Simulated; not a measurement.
# Lattice dynamics of PbTe(001) slab, 2 layers

How does PbTe(001) slab, 2 layers vibrate, and is this structure a minimum?

Method: DFT LDA, scalar-relativistic, plane waves, PAW; PAW set soft_1.

Most raw output is cut from this account.

In doubt: the program warns that the response may not be converged on this k-mesh (step 5), which bears on dielectric and field responses.

## 1. The starting structure

The cell holds 4 atoms: 2 Pb and 2 Te. Cell: a = 4.568 Å, b = 4.568 Å, c = 16.230 Å, α = 90.0°, β = 90.0°, γ = 90.0°. Vacuum lies along c.

## 2. Rough relaxation

A rough relaxation comes first, because large forces or stress need no tight tolerances yet.

The program solves this slab on a cell height of its own, 30.3 Å, in place of the one typed.

Input file input.yaml:

```yaml
crystal:
  lattice:
    - [3.23, 3.23, 0.0]
    - [-3.23, 3.23, 0.0]
    - [0.0, 0.0, 16.23]
  atoms:
    - { symbol: Pb, position: [0.0, 0.0, 0.400493] }
    - { symbol: Pb, position: [0.5, 0.5, 0.599507] }
    - { symbol: Te, position: [0.5, 0.5, 0.400493] }
    - { symbol: Te, position: [0.0, 0.0, 0.599507] }
  periodic: [true, true, false]
kpoints:
  mp_grid: { grid: [4, 4, 1] }
hamiltonian:
  xc: lda
  pseudopotentials: { kind: paw, paw: { folder: soft_1 }, xc_functional: pbe }
scf:
  occupations: { method: gaussian, width: 0.1 }
output:
  forces: true
  stress: true
  eigenvalues: true
relax:
  adjacent_minimum: "off"
  f_tol: 0.05
  max_steps: 80
  cell: { stress_2d_tol: 0.02 }
```

Started as:

```
$ dft run input.yaml --threads 4 --pin off --max-ram 16384MiB --backend cpu --events-out ev --progress --plain --runs-dir out
```

The job ended after 21 s (4 threads of Arm Neoverse V1, shared host; peak memory 0.89 GiB).

Step by step:

| step | energy less that of the first step (eV) | largest force component (eV/Å) | volume (Å³) |
| --- | --- | --- | --- |
| 1 | 0.0000 | 0.8726 | 631.40 |
| 2 | -0.2927 | 0.1338 | 623.05 |
| 3 | -0.3157 | 0.0447 | 620.51 |
| 4 | -0.3198 | 0.0646 | 615.58 |
| 5 | -0.3211 | 0.0091 | 611.49 |
| 6 | -0.3215 | 0.0004 | 614.41 |
| 7* | -0.3207 | 0.0004 | 614.41 |

Relaxation steps marked * repeat the geometry before them on a plane-wave basis chosen anew for their cell, so energy and pressure can jump there.

Forces are held to the 16 operations that the run works with; a distortion that breaks them can't arise in this run.

| cell as run | before | after | change |
| --- | --- | --- | --- |
| a (Å) | 4.568 | 4.506 | -1.4 % |
| b (Å) | 4.568 | 4.506 | -1.4 % |

The atoms that moved most (Å, along periodic axes as changes of fractional coordinates times the final cell, across vacuum about the mean position):

| atom | dx | dy | dz | length |
| --- | --- | --- | --- | --- |
| Pb2 | 0.000 | 0.000 | -0.310 | 0.310 |
| Pb1 | 0.000 | 0.000 | 0.310 | 0.310 |
| Te4 | 0.000 | 0.000 | 0.041 | 0.041 |
| Te3 | 0.000 | 0.000 | -0.041 | 0.041 |

Final coordinates:

```xyz
4
Lattice="3.1863 3.1863 0.0000 -3.1863 3.1863 0.0000 0.0000 0.0000 30.2600" Properties=species:S:1:pos:R:3
Pb    0.0000    0.0000    6.8099
Pb    0.0000    3.1863    9.4201
Te    0.0000    3.1863    6.4592
Te    0.0000    0.0000    9.7708
```

A gap read on the k-mesh alone can miss the band edges.

This step gave:

* gap on the k-mesh: 1.600 eV
* direct gap on mesh: 1.614 eV
* area per atom: 5.076 Å²

The relaxation ends with a largest force component of 3.8e-4 eV/Å.

## 3. Relaxation

The cell and atoms are relaxed, since residual forces and stress would shift the frequencies.

Input file input.yaml:

```yaml
crystal:
  lattice:
    - [3.1862500125, 3.1862500125, 0.0]
    - [-3.1862500125, 3.1862500125, 0.0]
    - [0.0, 0.0, 30.25999444]
  atoms:
    - { symbol: Pb, position: [0.0, 0.0, 0.225046902] }
    - { symbol: Pb, position: [0.5, 0.5, 0.3113048159] }
    - { symbol: Te, position: [0.5, 0.5, 0.2134563488] }
    - { symbol: Te, position: [0.0, 0.0, 0.322895369] }
  periodic: [true, true, false]
kpoints:
  mp_grid: { grid: [6, 6, 1] }
hamiltonian:
  xc: lda
  pseudopotentials: { kind: paw, paw: { folder: soft_1 }, xc_functional: pbe }
scf:
  occupations: { method: gaussian, width: 0.02 }
output:
  forces: true
  stress: true
  eigenvalues: true
  write_density: true
  write_potential: true
  elf: true
  volumetric_format: npy
relax:
  adjacent_minimum: "off"
  f_tol: 0.005
  max_steps: 80
  cell: { stress_2d_tol: 0.02 }
```

Run time: 21 s. Hardware: 4 threads; peak memory 0.96 GiB.

The steps of the relaxation:

| step | energy less that of the first step (eV) | largest force component (eV/Å) | volume (Å³) |
| --- | --- | --- | --- |
| 1 | 0.0000 | 0.0698 | 614.41 |
| 2 | -0.0004 | 0.0517 | 614.86 |
| 3 | -0.0010 | 0.0036 | 614.54 |
| 4* | -0.0011 | 0.0037 | 614.54 |

Relaxation steps marked * repeat the geometry before them on a plane-wave basis chosen anew for their cell, so energy and pressure can jump there.

The run keeps the 16 symmetry operations that it works with, so distortions that break them were not tested.

| cell as run | before | after | change |
| --- | --- | --- | --- |
| a (Å) | 4.506 | 4.507 | +0.0 % |
| b (Å) | 4.506 | 4.507 | +0.0 % |

The atoms that moved most (Å, along periodic axes as changes of fractional coordinates times the final cell, across vacuum about the mean position):

| atom | dx | dy | dz | length |
| --- | --- | --- | --- | --- |
| Pb1 | 0.000 | 0.000 | -0.018 | 0.018 |
| Pb2 | 0.000 | 0.000 | 0.018 | 0.018 |
| Te3 | 0.000 | 0.000 | 0.006 | 0.006 |
| Te4 | 0.000 | 0.000 | -0.006 | 0.006 |

Final coordinates:

```xyz
4
Lattice="3.1866 3.1866 0.0000 -3.1866 3.1866 0.0000 0.0000 0.0000 30.2600" Properties=species:S:1:pos:R:3
Pb    0.0000    0.0000    6.7921
Pb    0.0000    3.1866    9.4379
Te    0.0000    3.1866    6.4647
Te    0.0000    0.0000    9.7653
```

This step gave:

```
gap on the k-mesh  : 1.483 eV
direct gap on mesh : 1.602 eV
area per atom      : 5.077 Å²
```

Electrostatic potential energy in the ac plane at fractional y = 0.000, with atoms of Pb and Te within 0.2 Å of it. With pseudopotentials it is smooth inside the atoms' cores, unlike the true potential.

Values in eV, 24 rows by 14 columns, each cell a mean:
```
  0   0   0   0   0   0   0   0   0   0   0   0   0   0
  0   0   0   0   0   0   0   0   0   0   0   0   0   0
  0   0   0   0   0   0   0   0   0   0   0   0   0   0
  0   0   0   0   0   0   0   0   0   0   0   0   0   0
  0   0   0   0   0   0   0   0   0   0   0   0   0   0
  0   0   0   0   0   0   0   0   0   0   0   0   0   0
  0   0   0   0   0   0   0   0   0   0   0   0   0   0
  0   0   0   0   0   0   0   0   0   0   0   0   0   0
  0   0   0   0   0   0   0   0   0   0   0   0   0   0
  0   0   0   0   0   0   0   0   0   0   0   0   0   0
  0   0   0   0   0   0   0   0   0   0   0   0   0   0
  0   0   0   0   0   0   0   0   0   0   0   0   0   0
  0   0   0   0   0   0   0   0   0   0   0   0   0   0
  0   0   0   0   0   0   0   0   0   0   0   0   0   0
  0   0   0   0   0   0   0   0   0   0   0   0   0   0
-16 -19 -16  -7  -2  -1   0   0  -1  -1  -3 -11 -18 -18
-14 -20 -27 -13  -4  -2  -1  -1  -1  -2  -6 -20 -26 -16
-15 -13  -8  -4  -2  -1  -1  -1  -1  -1  -3  -5 -10 -14
-33 -33 -32 -16  -6  -2  -1  -1  -1  -3  -8 -24 -33 -33
-15 -13  -9  -4  -2  -1   0   0  -1  -1  -3  -6 -11 -14
 -1  -1  -1   0   0   0   0   0   0   0   0   0  -1  -1
  0   0   0   0   0   0   0   0   0   0   0   0   0   0
  0   0   0   0   0   0   0   0   0   0   0   0   0   0
  0   0   0   0   0   0   0   0   0   0   0   0   0   0
```
Columns run along a (4.5 Å; values clipped at the 3rd and 97th percentile), rows up along c (30.3 Å). Atoms in or near the plane, at fractional coordinates: Pb at (0.00, 0.22), Te at (0.00, 0.32).

ELF in the ac plane at fractional y = 0.000, with atoms of Pb and Te within 0.2 Å of it. It is the smooth field of the valence electrons, not physical close to the nuclei.

Values, 24 rows by 14 columns, each cell a mean:
```
0.00 0.00 0.00 0.00 0.00 0.00 0.00 0.00 0.00 0.00 0.00 0.00 0.00 0.00
0.00 0.00 0.00 0.00 0.00 0.00 0.00 0.00 0.00 0.00 0.00 0.00 0.00 0.00
0.00 0.00 0.00 0.00 0.00 0.00 0.00 0.00 0.00 0.00 0.00 0.00 0.00 0.00
0.00 0.00 0.00 0.00 0.00 0.00 0.00 0.00 0.00 0.00 0.00 0.00 0.00 0.00
0.00 0.00 0.00 0.00 0.00 0.00 0.00 0.00 0.00 0.00 0.00 0.00 0.00 0.00
0.00 0.00 0.00 0.00 0.00 0.00 0.00 0.00 0.00 0.00 0.00 0.00 0.00 0.00
0.00 0.00 0.00 0.00 0.00 0.00 0.00 0.00 0.00 0.00 0.00 0.00 0.00 0.00
0.00 0.00 0.00 0.00 0.00 0.00 0.00 0.00 0.00 0.00 0.00 0.00 0.00 0.00
0.00 0.00 0.00 0.00 0.00 0.00 0.00 0.00 0.00 0.00 0.00 0.00 0.00 0.00
0.00 0.00 0.00 0.00 0.00 0.00 0.00 0.00 0.00 0.00 0.00 0.00 0.00 0.00
0.00 0.00 0.00 0.00 0.00 0.00 0.00 0.00 0.00 0.00 0.00 0.00 0.00 0.00
0.00 0.00 0.00 0.00 0.00 0.00 0.00 0.00 0.00 0.00 0.00 0.00 0.00 0.00
0.00 0.00 0.00 0.00 0.00 0.00 0.00 0.00 0.00 0.00 0.00 0.00 0.00 0.00
0.04 0.04 0.03 0.02 0.01 0.00 0.00 0.00 0.00 0.00 0.01 0.02 0.03 0.04
0.47 0.45 0.39 0.27 0.15 0.05 0.01 0.01 0.02 0.08 0.19 0.33 0.41 0.46
0.44 0.50 0.60 0.66 0.56 0.28 0.08 0.05 0.13 0.40 0.62 0.65 0.57 0.47
0.18 0.24 0.42 0.58 0.57 0.33 0.11 0.07 0.17 0.44 0.60 0.52 0.35 0.20
0.44 0.43 0.40 0.31 0.19 0.09 0.04 0.04 0.05 0.12 0.23 0.35 0.42 0.44
0.08 0.19 0.41 0.39 0.26 0.12 0.07 0.06 0.08 0.17 0.31 0.43 0.33 0.13
0.47 0.45 0.39 0.25 0.13 0.06 0.04 0.04 0.04 0.08 0.17 0.31 0.42 0.46
0.09 0.07 0.04 0.02 0.01 0.01 0.01 0.01 0.01 0.01 0.01 0.02 0.05 0.08
0.00 0.00 0.00 0.00 0.00 0.00 0.00 0.00 0.00 0.00 0.00 0.00 0.00 0.00
0.00 0.00 0.00 0.00 0.00 0.00 0.00 0.00 0.00 0.00 0.00 0.00 0.00 0.00
0.00 0.00 0.00 0.00 0.00 0.00 0.00 0.00 0.00 0.00 0.00 0.00 0.00 0.00
```
Columns run along a (4.5 Å), rows up along c (30.3 Å). Atoms in or near the plane, at fractional coordinates: Pb at (0.00, 0.22), Te at (0.00, 0.32).

Valence density in the ac plane at fractional y = 0.000, with atoms of Pb and Te within 0.2 Å of it. It is the smooth field of the valence electrons, not physical close to the nuclei.

Values in units of 1e0 e/Å³, 24 rows by 14 columns, each cell a mean:
```
0.0 0.0 0.0 0.0 0.0 0.0 0.0 0.0 0.0 0.0 0.0 0.0 0.0 0.0
0.0 0.0 0.0 0.0 0.0 0.0 0.0 0.0 0.0 0.0 0.0 0.0 0.0 0.0
0.0 0.0 0.0 0.0 0.0 0.0 0.0 0.0 0.0 0.0 0.0 0.0 0.0 0.0
0.0 0.0 0.0 0.0 0.0 0.0 0.0 0.0 0.0 0.0 0.0 0.0 0.0 0.0
0.0 0.0 0.0 0.0 0.0 0.0 0.0 0.0 0.0 0.0 0.0 0.0 0.0 0.0
0.0 0.0 0.0 0.0 0.0 0.0 0.0 0.0 0.0 0.0 0.0 0.0 0.0 0.0
0.0 0.0 0.0 0.0 0.0 0.0 0.0 0.0 0.0 0.0 0.0 0.0 0.0 0.0
0.0 0.0 0.0 0.0 0.0 0.0 0.0 0.0 0.0 0.0 0.0 0.0 0.0 0.0
0.0 0.0 0.0 0.0 0.0 0.0 0.0 0.0 0.0 0.0 0.0 0.0 0.0 0.0
0.0 0.0 0.0 0.0 0.0 0.0 0.0 0.0 0.0 0.0 0.0 0.0 0.0 0.0
0.0 0.0 0.0 0.0 0.0 0.0 0.0 0.0 0.0 0.0 0.0 0.0 0.0 0.0
0.0 0.0 0.0 0.0 0.0 0.0 0.0 0.0 0.0 0.0 0.0 0.0 0.0 0.0
0.0 0.0 0.0 0.0 0.0 0.0 0.0 0.0 0.0 0.0 0.0 0.0 0.0 0.0
0.0 0.0 0.0 0.0 0.0 0.0 0.0 0.0 0.0 0.0 0.0 0.0 0.0 0.0
0.0 0.0 0.0 0.0 0.0 0.0 0.0 0.0 0.0 0.0 0.0 0.0 0.0 0.0
3.2 1.9 0.7 0.3 0.1 0.1 0.0 0.0 0.0 0.1 0.2 0.4 1.0 2.5
8.9 5.0 1.4 0.4 0.2 0.1 0.1 0.0 0.1 0.1 0.3 0.6 2.5 6.7
0.7 0.5 0.3 0.1 0.1 0.0 0.0 0.0 0.0 0.1 0.1 0.2 0.4 0.6
5.8 4.2 1.9 0.5 0.2 0.1 0.0 0.0 0.1 0.1 0.2 0.9 2.7 5.0
0.7 0.5 0.3 0.1 0.1 0.0 0.0 0.0 0.0 0.0 0.1 0.2 0.4 0.6
0.0 0.0 0.0 0.0 0.0 0.0 0.0 0.0 0.0 0.0 0.0 0.0 0.0 0.0
0.0 0.0 0.0 0.0 0.0 0.0 0.0 0.0 0.0 0.0 0.0 0.0 0.0 0.0
0.0 0.0 0.0 0.0 0.0 0.0 0.0 0.0 0.0 0.0 0.0 0.0 0.0 0.0
0.0 0.0 0.0 0.0 0.0 0.0 0.0 0.0 0.0 0.0 0.0 0.0 0.0 0.0
```
Columns run along a (4.5 Å), rows up along c (30.3 Å). Atoms in or near the plane, at fractional coordinates: Pb at (0.00, 0.22), Te at (0.00, 0.32).

## 4. Relaxing to small forces for the phonons

Phonons need a cell at rest on their own settings, so the relaxation is repeated with tight tolerances on forces and stress on the k mesh and occupations of the first response run.

input.yaml, the sections that differ from step 3:

```yaml
crystal:
  lattice:
    - [3.1865910471, 3.1865910471, 0.0]
    - [-3.1865910471, 3.1865910471, 0.0]
    - [0.0, 0.0, 30.25999444]
  atoms:
    - { symbol: Pb, position: [0.0, 0.0, 0.2244577683] }
    - { symbol: Pb, position: [0.5, 0.5, 0.3118939495] }
    - { symbol: Te, position: [0.5, 0.5, 0.2136389719] }
    - { symbol: Te, position: [0.0, 0.0, 0.3227127459] }
  periodic: [true, true, false]
kpoints:
  mp_grid: { grid: [8, 8, 1] }
scf:
  occupations: { method: fixed }
relax:
  adjacent_minimum: "off"
  f_tol: 0.001
  max_steps: 60
  cell: { stress_2d_tol: 0.002 }
# hamiltonian, output: as in step 3
```

It took 37 s on 4 threads; peak memory 1 GiB; 2.4 min of CPU time.

Relaxation path:

| step | energy less that of the first step (eV) | largest force component (eV/Å) | volume (Å³) |
| --- | --- | --- | --- |
| 1 | 0.0000 | 0.0129 | 614.54 |
| 2 | -0.0001 | 0.0053 | 614.93 |
| 3 | -0.0001 | 0.0023 | 615.21 |
| 4 | -0.0001 | 0.0002 | 615.22 |
| 5* | -0.0001 | 0.0002 | 615.22 |

Relaxation steps marked * repeat the geometry before them on a plane-wave basis chosen anew for their cell, so energy and pressure can jump there.

The run keeps the 16 symmetry operations that it works with, so distortions that break them were not tested.

| cell as run | before | after | change |
| --- | --- | --- | --- |
| a (Å) | 4.507 | 4.509 | +0.1 % |
| b (Å) | 4.507 | 4.509 | +0.1 % |

This step gave:

* gap on the k-mesh: 1.297 eV
* direct gap on mesh: 1.297 eV
* area per atom: 5.083 Å²

ELF in the ac plane at fractional y = 0.000, with atoms of Pb and Te within 0.2 Å of it. It is the smooth field of the valence electrons, not physical close to the nuclei.

Ten even steps from '0' (0.00) to '9' (0.66), each cell a mean:
```
00000000000000
00000000000000
00000000000000
00000000000000
00000000000000
00000000000000
00000000000000
00000000000000
00000000000000
00000000000000
00000000000000
00000000000000
00000000000000
00000000000000
76542000012466
67998410169987
23688411269753
66642100013566
12653110124651
76532000012467
11000000000001
00000000000000
00000000000000
00000000000000
```
Columns run along a (4.5 Å), rows up along c (30.3 Å). Atoms in or near the plane, at fractional coordinates: Pb at (0.00, 0.22), Te at (0.00, 0.32).

Valence density in the ac plane at fractional y = 0.000, with atoms of Pb and Te within 0.2 Å of it. It is the smooth field of the valence electrons, not physical close to the nuclei.

Ten steps, logarithmic in the rise over the least value, from '0' (0.00 × 1e0 e/Å³) to '9' (8.96 × 1e0 e/Å³), each cell a mean:
```
00000000000000
00000000000000
00000000000000
00000000000000
00000000000000
00000000000000
00000000000000
00000000000000
00000000000000
00000000000000
00000000000000
00000000000000
00000000000000
00000000000000
00000000000000
76421100012357
98632100112479
44321000001234
98642100112578
44311000001234
00000000000000
00000000000000
00000000000000
00000000000000
```
Columns run along a (4.5 Å), rows up along c (30.3 Å). Atoms in or near the plane, at fractional coordinates: Pb at (0.00, 0.22), Te at (0.00, 0.32).

Electrostatic potential energy in the ac plane at fractional y = 0.000, with atoms of Pb and Te within 0.2 Å of it. With pseudopotentials it is smooth inside the atoms' cores, unlike the true potential.

Ten even steps from '_' (-33 eV) to '@' (0 eV), each cell a mean:
```
@@@@@@@@@@@@@@@@@@@@@@@@@@@@
@@@@@@@@@@@@@@@@@@@@@@@@@@@@
@@@@@@@@@@@@@@@@@@@@@@@@@@@@
@@@@@@@@@@@@@@@@@@@@@@@@@@@@
@@@@@@@@@@@@@@@@@@@@@@@@@@@@
@@@@@@@@@@@@@@@@@@@@@@@@@@@@
@@@@@@@@@@@@@@@@@@@@@@@@@@@@
@@@@@@@@@@@@@@@@@@@@@@@@@@@@
@@@@@@@@@@@@@@@@@@@@@@@@@@@@
@@@@@@@@@@@@@@@@@@@@@@@@@@@@
@@@@@@@@@@@@@@@@@@@@@@@@@@@@
@@@@@@@@@@@@@@@@@@@@@@@@@@@@
@@@@@@@@@@@@@@@@@@@@@@@@@@@@
@@@@@@@@@@@@@@@@@@@@@@@@@@@@
@@@@@@@@@@@@@@@@@@@@@@@@@@@@
++==++%%@@@@@@@@@@@@%%**====
++--..**%%@@@@@@@@@@%%==::++
++**##%%@@@@@@@@@@@@@@%%**++
______++%%@@@@@@@@%%##::____
++++##%%@@@@@@@@@@@@@@%%**++
@@@@@@@@@@@@@@@@@@@@@@@@@@@@
@@@@@@@@@@@@@@@@@@@@@@@@@@@@
@@@@@@@@@@@@@@@@@@@@@@@@@@@@
@@@@@@@@@@@@@@@@@@@@@@@@@@@@
```
Columns run along a (4.5 Å; values clipped at the 3rd and 97th percentile), rows up along c (30.3 Å). Atoms in or near the plane, at fractional coordinates: Pb at (0.00, 0.22), Te at (0.00, 0.32).

The largest force component left is 0.17 meV/Å, within the tolerances set.

## 5. Linear response at the zone centre

The zone centre comes first: it holds the modes that light can see, as far as symmetry allows. The response to a homogeneous field gives the Born charges and the dielectric tensor.

input.yaml, the sections that differ from step 4:

```yaml
crystal:
  lattice:
    - [3.1883516062, 3.1883516062, 0.0]
    - [-3.1883516062, 3.1883516062, 0.0]
    - [0.0, 0.0, 30.25999444]
  atoms:
    - { symbol: Pb, position: [0.0, 0.0, 0.2243523221] }
    - { symbol: Pb, position: [0.5, 0.5, 0.3119993957] }
    - { symbol: Te, position: [0.5, 0.5, 0.2138542847] }
    - { symbol: Te, position: [0.0, 0.0, 0.3224974331] }
  periodic: [true, true, false]
output:
  eigenvalues: true
phonons:
  method: dfpt
  dielectric: true
# kpoints, hamiltonian, scf: as in step 4
# relax: removed
```

The job ended after 3.9 min (4 threads; peak memory 2.6 GiB).

This step gave:

```yaml
sum_rule_residual_before_enforcement: 3.98e-4 eV/Å²
miss_of_the_charge_sum_rule: 0.02295 e
estimated_error_of_the_dielectric_tensor: 0.1503
estimated_error_of_the_born_charges: 0.3664 e
point_group: 4/mmm
highest_optical_mode_at_the_zone_centre_no_lo_to_term: 133.3 cm⁻¹
lowest_optical_zone_centre_mode: 34.36 cm⁻¹
largest_born_charge_third_of_the_trace: 3.966 e
```

Without the LO-TO term. Patterns of degenerate modes are one choice out of their space. The modes at Γ (shares of kinetic energy by element, %):

| mode | frequency (cm⁻¹) | symmetry | Pb % | Te % |
| --- | --- | --- | --- | --- |
| 1 | 0.0 | acoustic | 62 | 38 |
| 2 | 0.0 | acoustic | 62 | 38 |
| 3 | 0.0 | acoustic | 62 | 38 |
| 4 | 34.4 | Eg | 83 | 17 |
| 5 | 34.4 | Eg | 83 | 17 |
| 6 | 45.2 | A1g | 60 | 40 |
| 7 | 51.4 | Eu | 38 | 62 |
| 8 | 51.4 | Eu | 38 | 62 |
| 9 | 79.7 | Eg | 17 | 83 |
| 10 | 79.7 | Eg | 17 | 83 |
| 11 | 114.2 | A1g | 40 | 60 |
| 12 | 133.3 | A2u | 38 | 62 |

Displacements in mode 4 (34.4 cm⁻¹), the largest set to 1:
```
Pb1 -1.00  0.00  0.00
Pb2  1.00  0.00  0.00
Te3 -0.59  0.00  0.00
Te4  0.59  0.00  0.00
```

Displacements in mode 12 (133.3 cm⁻¹), the largest set to 1:
```
Pb1  0.00  0.00 -0.62
Pb2  0.00  0.00 -0.62
Te3  0.00  0.00  1.00
Te4  0.00  0.00  1.00
```

High-frequency dielectric tensor, averaged over the cell of height 30.3 Å or as lengthened by the program, vacuum included. Tensor:

|  | x | y | z |
| --- | --- | --- | --- |
| x | 7.466 | 0 | 0 |
| y | 0 | 7.466 | 0 |
| z | 0 | 0 | 1.196 |

Born charge (rows field, columns displacement) (e), principal values of the symmetric part by kind of site:

| atom | atoms with these values | low | middle | high | mean |
| --- | --- | --- | --- | --- | --- |
| Pb1 | 2 | 0.17 | 5.86 | 5.86 | 3.97 |
| Te3 | 2 | -5.86 | -5.86 | -0.17 | -3.97 |

In full for Te3:

```
-5.86  0.00  0.00
 0.00 -5.86  0.00
 0.00  0.00 -0.17
```

[end of part 1 of 2]

[Logs are printed without paths, hosts, clocks, repeated set-up lines and the standing remarks that a program may print on its own settings, such as how far it seeks lower states.]

[Hosts, paths, dates, database ids (printed as entryN), source tags and the programs' standing remarks are cut or masked in the printed files.]
